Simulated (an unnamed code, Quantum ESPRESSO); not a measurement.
Records of electronic-structure calculations.

```
Evanescent states of TlCl, caesium chloride type, lattice constant set to 3.966 
1.0
     3.96600    0.00000    0.00000
     0.00000    3.96600    0.00000
     0.00000    0.00000    3.96600
Tl Cl
1 1
Direct
  0.00000 0.00000 0.00000
  0.50000 0.50000 0.50000
# method: plane-wave DFT, LDA, GBRV ultrasoft pseudopotentials (and 2 further levels or steps)
# program: Quantum ESPRESSO 7.5 and the unnamed code
# settings of one run: cutoff 40 Ry, fixed occupations, nbnd 14, SCF threshold 1.00e-9 Ry, gbrv-lda-1.5 potentials, 6×6×6 k-mesh, mpi ranks 2, pools 2, omp threads 1
# notes: The structure was built from a prototype and need not be the compound’s stable phase. A semilocal gap is too small, often by a third to a half and by more in narrow-gap crystals, so real barriers decay faster. Spin-orbit coupling is left out; depending on the atoms that carry the levels of interest, it can split and shift them by tenths of an eV to an eV or more.
# gap on the SCF mesh: 2.08 eV
# smallest κ at mid-gap among the four k points, at the zone centre: 0.178 Å⁻¹
# peak of the smallest κ in the stop band at the zone centre: 0.180 Å⁻¹
# peak of the smallest κ in the stop band at (1/2, 0): 0.239 Å⁻¹
# peak of the smallest κ in the stop band at (1/2, 1/2): 0.344 Å⁻¹
# peak of the smallest κ in the stop band at (1/4, 0): 0.473 Å⁻¹
# energy of the peak at the zone centre, over the highest filled level: 0.96 eV
# peak at the zone centre by the unnamed code: 0.180 Å⁻¹
```

Measured cost of this study's runs, whether or not they are used above (LDA, TlCl, 2 atoms), on shared hosts:

| program | run | k-mesh | cutoff | hardware | runs | wall time |
| --- | --- | --- | --- | --- | --- | --- |
| unnamed code | SCF and transmission | 6×6×6 | 420 eV | 2 threads of Intel Xeon Platinum 8375C at 2.90GHz (Ice Lake) | 1 | 14 s |

Each time is that of one step. Some steps read the files of earlier runs, which need not all be listed here.

[Logs are printed without paths, hosts, clocks, repeated set-up lines and the standing remarks that a program may print on its own settings, such as how far it seeks lower states.]

[Hosts, paths, dates, database ids (printed as entryN), source tags and the programs' standing remarks are cut or masked in the printed files.]

[Maps of the electrostatic potential energy from the unnamed code leave out the sawtooth potential of an applied field or a dipole correction, so their vacuum need not be flat; planar profiles and work functions include it.]
